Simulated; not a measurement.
Entries from a set of simulations; values are calculated unless marked as measured.

```
! title: Lattice dynamics of CaMgCl2 (built on the sites of a database entry of CaCl)
! method: DFT PBEsol, scalar-relativistic, plane waves, norm-conserving pseudopotentials
! program: unnamed code
! settings of one run: cutoff 1142.88 eV, 12×12×6 k-mesh, 2×2×1 q-mesh, Methfessel-Paxton occupations, smearing width 0.2 eV
! cost: 2 runs, 9.1 min in all on 8 threads of Arm Neoverse V2, shared host (the runs of this entry)
! notes: The structure was built from a prototype and need not be the compound’s stable phase. The program’s warnings: eigensolver not converged, phonon interpolation lacks quadrupole term and vibrations at or below zero. The q mesh is too sparse to interpolate, so only the solved wavevectors are given. With no gap, or one that is small against the smearing, the frequencies hang on the k mesh and the smearing, most of all near Kohn anomalies. A phonon run warned that its eigensolver left some bands unconverged in a pass. The starting cell was built on a prototype and not taken from a measurement, so the phase need not exist. [rest of the remark cut]
! space group (within 0.01 Å): P4mm
! volume per atom: 24.1 Å³
! electronic character: no gap on this mesh
! highest optical mode at the zone centre (no LO-TO term): 276 cm⁻¹
! lowest optical zone-centre mode: 47.2 cm⁻¹
! lowest mode on the q mesh (acoustic modes at Γ apart): -33.2 cm⁻¹
! imaginary modes on the 2×2×1 q mesh: yes
CELL_PARAMETERS angstrom
3.43890 0.00000 0.00000
0.00000 3.43890 0.00000
0.00000 0.00000 8.16318
ATOMIC_POSITIONS crystal
Mg 0.00000 0.50000 0.16742
Ca 0.50000 0.00000 0.83998
Cl 0.00000 0.50000 0.67253
Cl 0.50000 0.00000 0.32007
```

[Logs are printed without paths, hosts, clocks, repeated set-up lines and the standing remarks that a program may print on its own settings, such as how far it seeks lower states.]

[Hosts, paths, dates, database ids (printed as entryN), source tags and the programs' standing remarks are cut or masked in the printed files.]
